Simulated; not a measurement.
# Ru(0001) / 5.0 Å / 7 layers Pt(111) / 4.5 Å / Ru(0001) under bias, part 2 of 2

Wanted: I(V), the biased transmission and the potential profile of Ru(0001) / 5.0 Å / 7 layers Pt(111) / 4.5 Å / Ru(0001).

unnamed code; plane-wave DFT, PBE, PAW files; density and current solved under bias between two reservoirs (Landauer), atoms on ideal sites.

So far. Step 2 (With a voltage probe of 25 meV): The biased cycles converged, and the potential of a lead differs from one period to the next by at most 59 meV, more than the few hundredths of an eV wanted.

### 3. Coherent transport alone

The probe is taken away, which leaves coherent transport: elastic scattering and the film's resonances stay, the loss of phase and energy in the film goes, and states bound in the film are filled by rule, by the side they lie on.

Input file input.yaml:

```yaml
crystal:
  lattice:
    - [2.7058, 0.0, 0.0]
    - [-1.3529, 2.3432915376, 0.0]
    - [0.0, 0.0, 84.8709524384]
  atoms:
    - { symbol: Ru, position: [0.3333333333, 0.6666666667, 0.0824781601] }
    - { symbol: Ru, position: [0.6666666667, 0.3333333333, 0.1077041053] }
    - { symbol: Ru, position: [0.3333333333, 0.6666666667, 0.1329300506] }
    - { symbol: Ru, position: [0.6666666667, 0.3333333333, 0.1581559958] }
    - { symbol: Ru, position: [0.3333333333, 0.6666666667, 0.1833819411] }
    - { symbol: Ru, position: [0.6666666667, 0.3333333333, 0.2086078863] }
    - { symbol: Ru, position: [0.3333333333, 0.6666666667, 0.2338338316] }
    - { symbol: Ru, position: [0.6666666667, 0.3333333333, 0.2590597769] }
    - { symbol: Ru, position: [0.3333333333, 0.6666666667, 0.2842857221] }
    - { symbol: Ru, position: [0.6666666667, 0.3333333333, 0.3095116674] }
    - { symbol: Ru, position: [0.3333333333, 0.6666666667, 0.3347376126] }
    - { symbol: Ru, position: [0.6666666667, 0.3333333333, 0.3599635579] }
    - { symbol: Pt, position: [0.0, 0.0, 0.4188765293] }
    - { symbol: Pt, position: [0.3333333333, 0.6666666667, 0.4468995691] }
    - { symbol: Pt, position: [0.6666666667, 0.3333333333, 0.4749226088] }
    - { symbol: Pt, position: [0.0, 0.0, 0.5029456486] }
    - { symbol: Pt, position: [0.3333333333, 0.6666666667, 0.5309686883] }
    - { symbol: Pt, position: [0.6666666667, 0.3333333333, 0.5589917281] }
    - { symbol: Pt, position: [0.0, 0.0, 0.5870147678] }
    - { symbol: Ru, position: [0.6666666667, 0.3333333333, 0.6400364421] }
    - { symbol: Ru, position: [0.3333333333, 0.6666666667, 0.6652623874] }
    - { symbol: Ru, position: [0.6666666667, 0.3333333333, 0.6904883326] }
    - { symbol: Ru, position: [0.3333333333, 0.6666666667, 0.7157142779] }
    - { symbol: Ru, position: [0.6666666667, 0.3333333333, 0.7409402231] }
    - { symbol: Ru, position: [0.3333333333, 0.6666666667, 0.7661661684] }
    - { symbol: Ru, position: [0.6666666667, 0.3333333333, 0.7913921137] }
    - { symbol: Ru, position: [0.3333333333, 0.6666666667, 0.8166180589] }
    - { symbol: Ru, position: [0.6666666667, 0.3333333333, 0.8418440042] }
    - { symbol: Ru, position: [0.3333333333, 0.6666666667, 0.8670699494] }
    - { symbol: Ru, position: [0.6666666667, 0.3333333333, 0.8922958947] }
    - { symbol: Ru, position: [0.3333333333, 0.6666666667, 0.9175218399] }
kpoints:
  mp_grid: { grid: [8, 8, 1] }
hamiltonian:
  xc: pbe
scf:
  occupations: { method: fermi_dirac, width: 0.1 }
  max_iter: 80
output:
  current_voltage:
    leads: [[5, 7], [24, 26]]
    bias: [0.5]
    kmesh: [16, 16]
    de: 0.036
    electrode_ends: [11, 19]
  write_potential: true
  write_density: true
  volumetric_format: npy
```

The run is started by

```bash
$ dft run input.yaml --threads 4 --pin off --max-ram 15360MiB --backend cpu --events-out ev --progress --plain --runs-dir out
```

Numbers of over 12 decimals in the logs are rounded to 6 here.

The log of the run:

```text
[...]
Crystal: 31 atoms, lattice volume = 538.122 Å³
Basis set: ecut = 420 eV, 10657 PW (Γ)
Bands: 306, of which v1, the nominal top of the filled ones, is band 255 counted from 1 (254 counted from 0)
Symmetry: 6 space group operations
[...]
k-points: 10 of 64 (time reversal used)
[...]
SCF iter   1: F=—  HF=-228745.596915 eV  |F-HF|=—  |Δ(HF+E_count)|=         —  Δρ=2.88e-2  dr2=1.04e3  ethr=1.77e-3  ⟨swp⟩=6.6  Hψ=10773  notcnv=0  defer=25
[...]
SCF iter  11: F=-228744.697938 eV  HF=-228744.697938 eV  |F-HF|=3.06e-8  |Δ(HF+E_count)|=  4.95e-10  Δρ=7.76e-7  dr2=3.15e-8  ethr=1.96e-11  ⟨swp⟩=2.0  Hψ=5365  notcnv=0
SCF 1 converged in 11 iterations: F = -228744.697938 eV  dr2 = 3.15e-8
[...]
bias +0 V, iteration  1: dr2 4.14e-1 eV, mean Fermi level 17.8079 eV
bias +0 V, iteration  2: dr2 3.53e-2 eV, mean Fermi level 17.8088 eV
bias +0 V, iteration  3: dr2 3.75e-3 eV, mean Fermi level 17.8088 eV
bias +0 V, iteration  4: dr2 4.92e-4 eV, mean Fermi level 17.8103 eV
bias +0 V, iteration  5: dr2 1.05e-5 eV, mean Fermi level 17.8107 eV
bias +0 V, iteration  6: dr2 1.51e-6 eV, mean Fermi level 17.8108 eV
bias +0 V, iteration  7: dr2 4.98e-7 eV, mean Fermi level 17.8108 eV
bias +0 V, iteration  8: dr2 5.30e-8 eV, mean Fermi level 17.8108 eV
bias +0.5 V, iteration  1: dr2 1.19e3 eV, mean Fermi level 17.9008 eV
bias +0.5 V, iteration  2: dr2 2.09e2 eV, mean Fermi level 17.8581 eV
bias +0.5 V, iteration  3: dr2 2.24e1 eV, mean Fermi level 17.8544 eV
bias +0.5 V, iteration  4: dr2 2.81e0 eV, mean Fermi level 17.8508 eV
bias +0.5 V, iteration  5: dr2 1.82e-1 eV, mean Fermi level 17.8492 eV
bias +0.5 V, iteration  6: dr2 2.36e-2 eV, mean Fermi level 17.8479 eV
bias +0.5 V, iteration  7: dr2 7.39e-3 eV, mean Fermi level 17.8484 eV
bias +0.5 V, iteration  8: dr2 3.75e-3 eV, mean Fermi level 17.8512 eV
bias +0.5 V, iteration  9: dr2 1.27e-4 eV, mean Fermi level 17.8490 eV
bias +0.5 V, iteration 10: dr2 3.72e-4 eV, mean Fermi level 17.8488 eV
bias +0.5 V, iteration 11: dr2 1.15e-4 eV, mean Fermi level 17.8488 eV
bias +0.5 V, iteration 12: dr2 7.35e-6 eV, mean Fermi level 17.8489 eV
bias +0.5 V, iteration 13: dr2 1.70e-6 eV, mean Fermi level 17.8488 eV
bias +0.5 V, iteration 14: dr2 3.54e-7 eV, mean Fermi level 17.8489 eV
bias +0.5 V, iteration 15: dr2 1.46e-7 eV, mean Fermi level 17.8489 eV
bias +0.5 V, iteration 16: dr2 4.53e-8 eV, mean Fermi level 17.8489 eV
transmission: 228 of 2280 steps passed
transmission: 456 of 2280 steps passed
[...]
transmission: 2310 of 2310 steps passed
[...]
SCF converged after 11 iterations
Free energy (F): -228744.697938 eV
[...]
Internal energy: -228743.566680 eV  (E = F + TS)
E sigma→0 (E₀):  -228744.132309 eV
Entropy (-TS):   -1.131258 eV (-36.492 meV/atom)
Fermi energy:    17.802875 eV
[...]
--- Band table (eV; the first three rows and the last of 10) ---
  k-point 0: bands = [... 251 lower, 16.8029, 16.8029, 16.8037, 16.8037, 16.9449, 16.9449, 17.1385, 17.1385, ... 47 higher]
  k-point 1: bands = [... 251 lower, 16.4393, 16.4403, 16.5657, 16.6958, 16.6968, 16.7230, 16.8011, 16.8099, ... 47 higher]
  k-point 2: bands = [... 251 lower, 17.0867, 17.0871, 17.1360, 17.1805, 17.1968, 17.2270, 17.2359, 17.2824, ... 47 higher]
  k-point 9: bands = [... 251 lower, 18.4643, 18.4658, 18.4782, 18.4797, 18.7240, 18.7243, 18.7594, 18.7599, ... 47 higher]
--- Current–voltage curve ---
[...]
electrodes : end at 30.55 and 54.32 Å
  density    : 330 bands, filled at a thermal energy of 1.000e-1 eV; current at 300 K
[...]
At 0 V the conductance is 2.0375e-6 S, 3.2135e13 S/m².
  At 0.5 V, more electrons lie in bound states, which couple to no lead and are filled by their side, than have moved since 0 V: before a thin film that holds them the field can be low. See output.current_voltage.electrode_ends.
```

Wall time 12 min (4 threads of Arm Neoverse V1, shared host); peak memory 4.1 GiB; 41 min of CPU time.

Numbers from this step:

```yaml
conductance_at_0_v: 3.21e13 S/m²
conductance_at_0_v_per_cell: 0.02630 G₀
current_at_0p5_v: 1.29e-6 A
voltage_drop_at_0p5_v: 0.4889 V
i_v_at_the_lowest_positive_bias_per_cell: 0.03334 G₀
```

Cell area 6.340 Å². The current through one cell, I by bias:

```tsv
bias (V)	current through one cell, I (μA)
0.000	0
0.500	1.29
```

Curves for up to five of the biases; the window between the two Fermi levels is ±V/2. Transmission per spin, zone mean against energy, zero at the mean Fermi level; read off at these points:

```tsv
energy (eV)	0 V	0.5 V
-0.540	-	0.0311
-0.504	-	0.0221
-0.468	-	0.0454
-0.432	-	0.0376
-0.396	-	0.0255
-0.360	-	0.0356
-0.324	-	0.0362
-0.288	0.0986	0.0546
-0.252	0.0851	0.0164
-0.216	0.0726	0.0135
-0.180	0.0922	0.0171
-0.144	0.0564	0.0271
-0.108	0.0493	0.0554
-0.072	0.0533	0.0685
-0.036	0.0388	0.0419
0.000	0.0133	0.0315
0.036	0.0187	0.0188
0.072	0.0435	0.0145
0.108	0.0682	0.0138
0.144	0.0458	0.0158
0.180	0.0286	0.0232
0.216	0.0291	0.0480
0.252	0.0336	0.0827
0.288	0.0213	0.0618
0.324	-	0.0618
0.360	-	0.0387
0.396	-	0.0258
0.432	-	0.0139
0.468	-	0.0108
0.504	-	0.0105
0.540	-	0.0131
```

The open channels of the leads at 0 V, zone mean by energy, zero at the Fermi level:

```tsv
energy (eV)	channels left	channels right
-0.288	1.5	1.5
-0.252	1.5	1.5
-0.216	1.5	1.5
-0.180	1.55	1.55
-0.144	1.45	1.45
-0.108	1.45	1.45
-0.072	1.45	1.45
-0.036	1.48	1.48
0.000	1.48	1.48
0.036	1.31	1.31
0.072	1.31	1.31
0.108	1.34	1.34
0.144	1.29	1.29
0.180	1.34	1.34
0.216	1.48	1.48
0.252	1.48	1.48
0.288	1.48	1.48
```

Table of Hartree potential energy less that at 0 V, planar mean, 0.5 V by z:

```tsv
z (Å)	Hartree potential energy less that at 0 V, planar mean, 0.5 V (eV)
0.0	0.0373
2.5	0.158
5.0	0.271
7.5	0.288
10.0	0.288
12.5	0.288
15.0	0.287
17.5	0.285
20.0	0.283
22.5	0.282
25.0	0.282
27.5	0.282
30.0	0.282
32.5	0.199
35.0	-0.124
37.5	-0.153
40.0	-0.157
42.5	-0.162
45.0	-0.154
47.5	-0.150
50.0	-0.123
52.5	-0.178
55.0	-0.207
57.5	-0.206
60.0	-0.207
62.5	-0.207
65.0	-0.207
67.5	-0.208
70.0	-0.210
72.5	-0.211
75.0	-0.212
77.5	-0.212
80.0	-0.190
82.5	-0.0775
```

The conductance at 0 V is 3.2e13 S/m², 12 % under the 3.6e13 S/m² of the last finished run.

### 4. Results

| Item | Value |
| --- | --- |
| conductance at 0 V, with the probe | 3.6e13 S/m² |
| current density at 0.5 V, with the probe | 2.07e13 A/m² |
| voltage drop at 0.5 V, with the probe | 0.485 V |

What this shows: With the voltage probe the junction passes 2.1e13 A/m² at 0.5 V and has a conductance of 3.6e13 S/m² at 0 V. With 0.030 G0 per surface cell the junction is in the tunnelling regime. 96.9 % of the bias falls between the cuts in the two leads at 0.5 V, the rest at the reservoirs. The leads' potential fails to repeat by up to 59 meV, more than the few hundredths of an eV wanted. On every other k-point the current with the probe differs by up to 29 % (at 0.5 V), so the mesh isn't converged. On every other k-point the current without the probe differs by up to 34 % (at 0.5 V), so the mesh isn't converged. With the voltage probe the current at 0.5 V is 1.02 times that of coherent transport alone, a difference no larger than the currents' own change on the half mesh. Spin-orbit coupling is left out, which matters for Pt. Pt(111) is compressed by 2.4 % in plane to fit Ru(0001), at its own atomic volume.

[Logs are printed without paths, hosts, clocks, repeated set-up lines and the standing remarks that a program may print on its own settings, such as how far it seeks lower states.]

[Hosts, paths, dates, database ids (printed as entryN), source tags and the programs' standing remarks are cut or masked in the printed files.]
